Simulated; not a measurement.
# ZrB2/WS2/NbB2: predicting the current at a higher bias

Set-up. Plane waves with PAW datasets, PBE. The lower electrode is ZrB2 (AlB2 0001), the upper NbB2 (AlB2 0001) and the barrier 3 atomic planes of WS2 (3R layers), 8.6 Å between the electrodes' last planes; the interfaces come from a short slab relaxed first (with D3(BJ) where the barrier is layered). Density and potential are solved under bias with the ions held; a positive bias raises the lower lead's Fermi level. The zero-bias conductance is G₀ = 3.09e13 S/m². The mesh check is the change of the current on every other mesh point.

The runs shown:

| V (V) | J (ampere/m²) | J / G₀V | mesh check (%) | lead misfit (meV) |
| --- | --- | --- | --- | --- |
| −0.50 | −7.16e12 | 0.4638 | 21 | 85 |
| +0.50 | 1.43e13 | 0.9262 | 11 | 86 |

Q: Write J = G₀V (1 + aV + bV²), the first terms of a series in the bias, fix a and b from the two rows, and predict J at +0.8 V.

**Worked fit.** The odd part gives a = (0.9262 − 0.4638) / (2 × 0.5) = 0.462 V⁻¹, and the even part b = ((0.9262 + 0.4638) / 2 − 1) / 0.5² = −1.220 V⁻². At 0.8 V the bracket is 1 + (0.370) + (−0.781) = 0.589, so J = 1.45e13 ampere/m².

**The withheld run.** The run gave 2.06e13 ampere/m² (J / G₀V = 0.833), with a mesh check of 10 %. The prediction is 0.707 times that, too low by 29 %. A simple tunnel barrier gives b > 0; here it is negative. Whether higher terms of the series or mesh errors of the fitted rows make the miss wasn't traced.

**Limits.** The interfaces are ideal, one cell wide, strained to a common net and relaxed from one registry with their symmetry kept. No spin-orbit coupling, phonons, disorder or image charges enter. The rows shown are chosen by tests on error estimates (under 100 to 120 %), lead steps (under 150 meV, though the program warns over 25), intact interfaces and, for fits, a steady trend in the rows shown; the data set holds 87 series of this kind, and not all pass.

Measured cost of this study's runs, whether or not they are used above (cutoff 420 eV), all on 4 threads of Arm Neoverse V1, shared host:

| run | level | formula | atoms | k-mesh | wall time |
| --- | --- | --- | --- | --- | --- |
| cell relaxation | PBE+D3(BJ) | ZrB2 | 3 | 12×12×9 | 3.4 s |
| cell relaxation | PBE+D3(BJ) | NbB2 | 3 | 12×12×10 | 4 s |
| relaxation of atoms | PBE+D3(BJ) | ZrNbB4WS2 | 18 | 8×8×1 | 49 s |
| SCF and current under bias | PBE | Zr7Nb7B32WS2 | 49 | 12×12×1 | 30 min |
